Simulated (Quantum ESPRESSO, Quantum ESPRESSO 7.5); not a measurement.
# 1T-SnS2, 3 layers, AA stacking, stepped through the field along the normal

What law, if any, do the results for 1T-SnS2, 3 layers, AA stacking follow against the field along the normal?

Method: plane-wave DFT, PBE, GBRV ultrasoft pseudopotentials (geometry by pw.x at PBE-D3(BJ), GBRV ultrasoft), in Quantum ESPRESSO 7.5.

**1. The starting structure**

The cell holds 9 atoms: 6 S and 3 Sn. Its edges and angles: a = 3.700 Å, b = 3.700 Å, c = 28.846 Å, α = 90.0°, β = 90.0°, γ = 120.0°. It derives from SnS2. Vacuum lies along c.

Set-up: Cell and atoms are relaxed without a field with a D3(BJ) correction and then held. Sawtooth field with dipole correction, 17 Å of vacuum in the starting cell, Fermi-Dirac smearing of 0.002 Ry; bands along a path at each field.

Members -0.05, 0.1, -0.1, 0.2, -0.2, 0.3 and -0.3 took the same steps and show in the table alone.

**2. Variable-cell relaxation of the reference**

What the set-up leaves free in this member is relaxed.

File ref.relax.in:

```
&control
  prefix = 'ref.relax'
  outdir = './out'
  pseudo_dir = './pseudo'
  nstep = 80
  forc_conv_thr = 0.0004
  calculation = 'vc-relax'
  etot_conv_thr = 1e-06
/
&system
  ibrav = 0
  nat = 9
  ntyp = 2
  ecutwfc = 50
  ecutrho = 250
  vdw_corr = 'grimme-d3'
  dftd3_version = 4
  occupations = 'smearing'
  smearing = 'fd'
  degauss = 0.004
/
&electrons
  conv_thr = 1e-09
  mixing_beta = 0.4
  electron_maxstep = 120
  mixing_mode = 'plain'
/
&ions
/
&cell
  cell_dofree = '2Dxy'
  press_conv_thr = 0.3
/
ATOMIC_SPECIES
  S   32.0600  s_pbe_v1.4.uspp.F.UPF
  Sn  118.7100  sn_pbe_v1.4.uspp.F.UPF
CELL_PARAMETERS angstrom
  3.70000000000000 0.00000000000000 0.00000000000000
  -1.85000000000000 3.20429399400242 0.00000000000000
  0.00000000000000 0.00000000000000 28.84550052795884
ATOMIC_POSITIONS crystal
  S   0.666666666700 0.333333333300 0.294673340536
  Sn  0.000000000000 0.000000000000 0.326136945074
  S   0.333333333300 0.666666666700 0.357600549613
  S   0.666666666700 0.333333333300 0.468536395462
  Sn  0.000000000000 0.000000000000 0.500000000000
  S   0.333333333300 0.666666666700 0.531463604538
  S   0.666666666700 0.333333333300 0.642399450387
  Sn  0.000000000000 0.000000000000 0.673863054926
  S   0.333333333300 0.666666666700 0.705326659464
K_POINTS automatic
  12 12 1 0 0 0
```

Started as:

```
$ OMP_NUM_THREADS=1 mpirun -n 4 pw.x -nk 4 -in ref.relax.in > ref.relax.out
```

Log:

```text
Program PWSCF v.7.5 starts
[citation notice left out]

     Parallel version (MPI & OpenMP), running on       4 processor cores
     Number of MPI processes:                 4
     Threads/MPI process:                     1

     MPI processes distributed on     1 nodes
[...]
Current dimensions of program PWSCF are:
     Max number of different atomic species (ntypx) = 10
     Max number of k-points (npk) =  40000
     Max angular momentum in pseudopotentials (lmaxx) =  4
     Message from routine setup:
     using ibrav=0 with symmetry is DISCOURAGED, use correct ibrav instead

     K-points division:     npool     =       4
     Subspace diagonalization in iterative solution of the eigenvalue problem:
     a serial algorithm will be used

     G-vector sticks info
     --------------------
     sticks:   dense  smooth     PW     G-vecs:    dense   smooth      PW
     Sum         847     673    199               154385   110381   17683

     Using Slab Decomposition

     bravais-lattice index     =            0
     lattice parameter (alat)  =       6.9920  a.u.
     unit-cell volume          =    2307.8563 (a.u.)^3
     number of atoms/cell      =            9
     number of atomic types    =            2
     number of electrons       =        78.00
     number of Kohn-Sham states=           47
     kinetic-energy cutoff     =      50.0000  Ry
     charge density cutoff     =     250.0000  Ry
     scf convergence threshold =      1.0E-09
     mixing beta               =       0.4000
     number of iterations used =            8  plain     mixing
     energy convergence thresh.=      1.0E-06
     force convergence thresh. =      4.0E-04
     press convergence thresh. =      3.0E-01
     Exchange-correlation=  SLA  PW   PBX  PBC
                           (   1   4   3   4   0   0   0)
     nstep                     =           80

     celldm(1)=   6.991987  celldm(2)=   0.000000  celldm(3)=   0.000000
     celldm(4)=   0.000000  celldm(5)=   0.000000  celldm(6)=   0.000000

     crystal axes: (cart. coord. in units of alat)
               a(1) = (   1.000000   0.000000   0.000000 )
               a(2) = (  -0.500000   0.866025   0.000000 )
               a(3) = (   0.000000   0.000000   7.796081 )

     reciprocal axes: (cart. coord. in units 2 pi/alat)
               b(1) = (  1.000000  0.577350 -0.000000 )
               b(2) = (  0.000000  1.154701  0.000000 )
               b(3) = (  0.000000 -0.000000  0.128270 )

     PseudoPot. # 1 for S  read from file:
     ./pseudo/s_pbe_v1.4.uspp.F.UPF
     Pseudo is Ultrasoft + core correction, Zval =  6.0
     Generated by new atomic code, or converted to UPF format
     Using radial grid of  907 points,  6 beta functions with:
                l(1) =   0
                l(2) =   0
                l(3) =   1
                l(4) =   1
                l(5) =   2
                l(6) =   2
     Q(r) pseudized with  8 coefficients,  rinner =    1.300   1.300   1.300
                                                       1.300   1.300

     PseudoPot. # 2 for Sn read from file:
     ./pseudo/sn_pbe_v1.4.uspp.F.UPF
     Pseudo is Ultrasoft + core correction, Zval = 14.0
     Generated by new atomic code, or converted to UPF format
     Using radial grid of  891 points,  6 beta functions with:
                l(1) =   0
                l(2) =   0
                l(3) =   1
                l(4) =   1
                l(5) =   2
                l(6) =   2
     Q(r) pseudized with  8 coefficients,  rinner =    1.350   1.350   1.350
                                                       1.350   1.350

     atomic species   valence    mass     pseudopotential
     S                 6.00    32.06000     S ( 1.00)
     Sn               14.00   118.71000     Sn( 1.00)

     12 Sym. Ops., with inversion, found

   Cartesian axes

     site n.     atom                  positions (alat units)
         1        S      tau(   1) = (   0.5000000   0.2886751   2.2972973  )
         2        Sn     tau(   2) = (   0.0000000   0.0000000   2.5425901  )
         3        S      tau(   3) = (  -0.0000000   0.5773503   2.7878829  )
         4        S      tau(   4) = (   0.5000000   0.2886751   3.6527478  )
         5        Sn     tau(   5) = (   0.0000000   0.0000000   3.8980406  )
         6        S      tau(   6) = (  -0.0000000   0.5773503   4.1433334  )
         7        S      tau(   7) = (   0.5000000   0.2886751   5.0081983  )
         8        Sn     tau(   8) = (   0.0000000   0.0000000   5.2534911  )
         9        S      tau(   9) = (  -0.0000000   0.5773503   5.4987839  )

     --------------------------------------------
     DFT-D3 Dispersion Correction (3-body terms):
     --------------------------------------------
       Reference C6 values for interpolation:

         atom   Coordination number   C6
         S          0.000           268.01
         S          0.995           261.99
         S          1.990           251.62
         Sn         0.000          1255.14
         Sn         0.951          1084.09
         Sn         1.950          1010.83
         Sn         2.926           818.29
         Sn         3.912           672.20

       Values used:

         atom   Coordination number  R0_AB[au]  C6      C8
         S          4.253            3.128    251.62  12327.25
         Sn         7.166            3.957    672.20  84369.06
         S          4.295            3.128    251.62  12327.25
         S          4.299            3.128    251.62  12327.25
         Sn         7.191            3.957    672.20  84369.06
         S          4.299            3.128    251.62  12327.25
         S          4.295            3.128    251.62  12327.25
         Sn         7.166            3.957    672.20  84369.06
         S          4.253            3.128    251.62  12327.25

         Molecular C6 ( Ry / a.u.^6 ) =     29873.17

     number of k points=    19  Fermi-Dirac smearing, width (Ry)=  0.0040
                       cart. coord. in units 2pi/alat
        k(    1) = (   0.0000000   0.0000000   0.0000000), wk =   0.0138889
        k(    2) = (   0.0000000   0.0962250   0.0000000), wk =   0.0833333
        k(    3) = (   0.0000000   0.1924501   0.0000000), wk =   0.0833333
        k(    4) = (   0.0000000   0.2886751   0.0000000), wk =   0.0833333
        k(    5) = (   0.0000000   0.3849002   0.0000000), wk =   0.0833333
        k(    6) = (   0.0000000   0.4811252   0.0000000), wk =   0.0833333
        k(    7) = (   0.0000000  -0.5773503   0.0000000), wk =   0.0416667
[...]
Total force =     0.163770     Total SCF correction =     0.000135

     Computing stress (Cartesian axis) and pressure

     negative rho (up, down):  4.764E-04 0.000E+00
          total   stress  (Ry/bohr**3)                   (kbar)     P=       14.70
   0.00000166  -0.00000000   0.00000000            0.24       -0.00        0.00
  -0.00000000   0.00000166   0.00000000           -0.00        0.24        0.00
   0.00000000   0.00000000   0.00029645            0.00        0.00       43.61

     Energy error            =      1.5E-01 Ry
     Gradient error          =      6.7E-02 Ry/Bohr
     Cell gradient error     =      2.4E-01 kbar

     number of scf cycles    =   3
     number of bfgs steps    =   2

     enthalpy           old  =    -622.4376838713 Ry
     enthalpy           new  =    -622.5885339025 Ry

     CASE: enthalpy          _new < enthalpy          _old

     new trust radius        =       0.1934378120 bohr
     new conv_thr            =       0.0000000010 Ry

     new unit-cell volume =   2668.77995 a.u.^3 (   395.47239 Ang^3 )
     density =      2.30304 g/cm^3

CELL_PARAMETERS (angstrom)
   3.978814824  -0.000000000   0.000000000
  -1.989407412   3.445754715   0.000000000
   0.000000000   0.000000000  28.845500528

ATOMIC_POSITIONS (crystal)
S                0.6666666667        0.3333333333        0.2827433546
Sn               0.0000000000        0.0000000000        0.3262036441
S                0.3333333333        0.6666666667        0.3695924401
S                0.6666666667        0.3333333333        0.4566127938
Sn               0.0000000000        0.0000000000        0.5000000000
S                0.3333333333        0.6666666667        0.5433872062
S                0.6666666667        0.3333333333        0.6304075599
Sn               0.0000000000        0.0000000000        0.6737963559
S                0.3333333333        0.6666666667        0.7172566454

[...]
NEW-OLD atomic charge density approx. for the potential
     New effective cutoffs (rho, wfc):  249.37   49.92

     negative rho (up, down):  4.909E-04 0.000E+00

     total cpu time spent up to now is      414.3 secs

     per-process dynamical memory:   192.3 Mb

[...]
!    total energy              =    -622.64028092 Ry
[...]
Total force =     0.078628     Total SCF correction =     0.000029
[...]
number of bfgs steps    =   3
[...]
new trust radius        =       0.1413568883 bohr
[...]
!    total energy              =    -622.66109437 Ry
[...]
Total force =     0.028352     Total SCF correction =     0.000064
[...]
number of bfgs steps    =   4
[...]
new trust radius        =       0.1351344669 bohr
[...]
Total force =     0.001211     Total SCF correction =     0.000010
[...]
number of bfgs steps    =  22
[...]
new trust radius        =       0.0425878380 bohr
[...]
iteration # 15     ecut=    50.00 Ry     beta= 0.40
[...]
negative rho (up, down):  2.315E-04 0.000E+00

[...]
End of self-consistent calculation

          k = 0.0000 0.0000 0.0000 ( 13749 PWs)   bands (ev):

   -19.5268 -19.5268 -19.5202 -19.5202 -19.5202 -19.5202 -19.4840 -19.4766
   -19.4766 -19.4583 -19.4583 -19.4514 -19.4514 -19.4513 -19.4513 -12.2780
   -12.2002 -12.1439 -10.6046 -10.4546 -10.3358  -4.1009  -3.7287  -3.3375
    -0.2416   0.4010   0.7655   0.7655   0.8123   0.8123   0.8419   0.8419
     1.0937   1.1335   1.1335   1.1979   1.1979   1.2325   1.2325   3.4790
     3.9110   4.3438   5.1466   5.1818   5.1938   6.6617   6.6617

          k = 0.0000 0.0975 0.0000 ( 13719 PWs)   bands (ev):

   -19.5307 -19.5240 -19.5239 -19.5223 -19.5157 -19.5156 -19.4807 -19.4734
   -19.4733 -19.4613 -19.4581 -19.4545 -19.4543 -19.4514 -19.4512 -12.2007
   -12.1232 -12.0671 -10.5450 -10.3972 -10.2806  -4.0841  -3.7382  -3.3862
    -0.2614   0.0773   0.2463   0.2720   0.5290   0.5484   0.5865   0.6236
     0.8205   0.8900   0.9499   1.1913   1.1974   1.2639   1.3067   3.8792
     4.1514   4.4136   5.5409   5.5802   5.6043   6.6364   6.6769

          k = 0.0000 0.1950 0.0000 ( 13725 PWs)   bands (ev):

   -19.5427 -19.5359 -19.5359 -19.5111 -19.5044 -19.5044 -19.4741 -19.4669
   -19.4669 -19.4665 -19.4596 -19.4595 -19.4572 -19.4505 -19.4504 -11.9726
   -11.8960 -11.8410 -10.3785 -10.2381 -10.1291  -4.0776  -3.8179  -3.5815
    -1.0292  -0.8942  -0.6808  -0.0826   0.0094   0.0979   0.1645   0.2101
     0.2183   0.2882   0.7519   1.1823   1.2193   1.2764   1.3403   4.1356
     4.2643   4.3903   5.9324   6.0741   6.2317   6.9187   7.0387

          k = 0.0000 0.2926 0.0000 ( 13762 PWs)   bands (ev):

   -19.5613 -19.5543 -19.5542 -19.4994 -19.4925 -19.4925 -19.4810 -19.4743
   -19.4740 -19.4556 -19.4526 -19.4485 -19.4484 -19.4461 -19.4460 -11.6083
   -11.5338 -11.4811 -10.1449 -10.0194  -9.9254  -4.2515  -4.1152  -4.0076
    -2.0186  -1.8057  -1.5862  -0.6969  -0.5724  -0.3398  -0.2770  -0.2686
    -0.2187   0.2789   0.7808   1.0906   1.1677   1.2057   1.2909   3.6636
     3.8922   4.0887   6.1212   6.2748   6.4919   7.4249   7.5725

          k = 0.0000 0.3901 0.0000 ( 13778 PWs)   bands (ev):

   -19.5811 -19.5740 -19.5738 -19.4930 -19.4896 -19.4859 -19.4858 -19.4829
   -19.4828 -19.4423 -19.4419 -19.4360 -19.4359 -19.4347 -19.4347 -11.1432
   -11.0734 -11.0256  -9.9195  -9.8197  -9.7515  -4.7682  -4.6740  -4.6018
    -2.6631  -2.4755  -2.2970  -1.1636  -0.8787  -0.6994  -0.6262  -0.5748
    -0.4839   0.4593   0.7688   0.9784   1.0267   1.1088   1.2098   3.1904
     3.4064   3.5606   6.1400   6.2133   6.3664   7.3733   7.5627

          k = 0.0000 0.4876 0.0000 ( 13792 PWs)   bands (ev):

   -19.5961 -19.5888 -19.5888 -19.4956 -19.4913 -19.4888 -19.4888 -19.4842
   -19.4841 -19.4317 -19.4316 -19.4254 -19.4254 -19.4245 -19.4245 -10.6611
   -10.6001 -10.5620  -9.8092  -9.7444  -9.7105  -5.2954  -5.2164  -5.1595
    -3.0976  -2.9230  -2.7653  -1.2349  -0.9321  -0.8887  -0.8583  -0.8064
    -0.5106   0.5750   0.6751   0.8634   0.8934   1.0328   1.1431   2.8983
     3.0398   3.1670   6.0124   6.0887   6.1860   7.1659   7.4728

[...]
the Fermi energy is     2.1297 ev

!    total energy              =    -622.75205540 Ry
     estimated scf accuracy    <          1.2E-12 Ry
     smearing contrib. (-TS)   =      -0.00000003 Ry
     internal energy E=F+TS    =    -622.75205537 Ry

     The total energy is F=E-TS. E is the sum of the following terms:
     one-electron contribution =   -3053.46501694 Ry
     hartree contribution      =    1557.38985721 Ry
     xc contribution           =    -179.91861034 Ry
     ewald contribution        =    1053.42901678 Ry
     DFT-D3 Dispersion         =      -0.18730209 Ry

     convergence has been achieved in  15 iterations

     negative rho (up, down):  2.315E-04 0.000E+00

     Forces acting on atoms (cartesian axes, Ry/au):

     atom    1 type  1   force =     0.00000000    0.00000000    0.00019791
     atom    2 type  2   force =     0.00000000    0.00000000   -0.00053199
     atom    3 type  1   force =     0.00000000    0.00000000    0.00053183
     atom    4 type  1   force =     0.00000000    0.00000000   -0.00015174
     atom    5 type  2   force =     0.00000000    0.00000000    0.00000000
     atom    6 type  1   force =    -0.00000000   -0.00000000    0.00015174
     atom    7 type  1   force =    -0.00000000    0.00000000   -0.00053183
     atom    8 type  2   force =    -0.00000000   -0.00000000    0.00053199
     atom    9 type  1   force =     0.00000000    0.00000000   -0.00019791

     Total force =     0.001121     Total SCF correction =     0.000006

     Computing stress (Cartesian axis) and pressure

     negative rho (up, down):  2.315E-04 0.000E+00
          total   stress  (Ry/boh
```

Elapsed: 63 min, on 4 MPI ranks of Arm Neoverse V1, shared host; peak memory 1.3 GiB; 4.2 h of CPU time.

Relaxation path (22 of 28):

```
step  energy less that of the first step (eV)  largest force (eV/Å)  volume (Å³)
   1                                   0.0000                6.1444       341.99
   2                                  -6.2923                3.2157       371.84
   4                                  -9.0488                0.8351       395.47
   5                                  -9.3320                0.3119       394.08
   6                                  -9.5910                0.1925       385.59
   7                                  -9.8912                0.6135       367.71
   9                                 -10.1828                0.2494       343.78
  10                                 -10.1880                0.2283       345.12
  11                                 -10.1977                0.1927       346.23
  13                                 -10.2273                0.2638       347.09
  14                                 -10.2514                0.2959       347.00
  15                                 -10.2848                0.3235       346.44
  16                                 -10.3297                0.3978       345.24
  18                                 -10.4507                0.6098       339.35
  19                                 -10.5053                0.5915       334.95
  20                                 -10.5398                0.4361       332.48
  22                                 -10.5681                0.0567       332.38
  23                                 -10.5692                0.0161       332.84
  24                                 -10.5695                0.0137       332.97
  25                                 -10.5696                0.0180       332.87
  27                                 -10.5697                0.0030       332.61
  28                                 -10.5374                0.0031       332.61
```

```
cell as run  before  after  change
      a (Å)   3.700  3.649  -1.4 %
      b (Å)   3.700  3.649  -1.4 %
```

The atoms that moved most (Å, along periodic axes as changes of fractional coordinates times the final cell, across vacuum about the mean position):

```
atom     dx     dy      dz  length
  S1  0.000  0.000  -1.447   1.447
  S9  0.000  0.000   1.447   1.447
 Sn8  0.000  0.000   0.865   0.865
 Sn2  0.000  0.000  -0.865   0.865
  S4  0.000  0.000  -0.579   0.579
  S6  0.000  0.000   0.579   0.579
  S7  0.000  0.000   0.286   0.286
  S3  0.000  0.000  -0.286   0.286
```

 The last row is no step: it is a fresh SCF in the final cell with a new plane-wave basis, +32 meV from the row before, a sign that the cell is biased by the basis (Pulay stress).

This step gave:

| Item | Value |
| --- | --- |
| free energy | -8472.9412 eV |
| Fermi energy | 2.143 eV |

(Part 1 of 4 ends here.)

[Logs are printed without paths, hosts, clocks, repeated set-up lines and the standing remarks that a program may print on its own settings, such as how far it seeks lower states.]

[Hosts, paths, dates, database ids (printed as entryN), source tags and the programs' standing remarks are cut or masked in the printed files.]

[Maps of the electrostatic potential energy from the unnamed code leave out the sawtooth potential of an applied field or a dipole correction, so their vacuum need not be flat; planar profiles and work functions include it.]
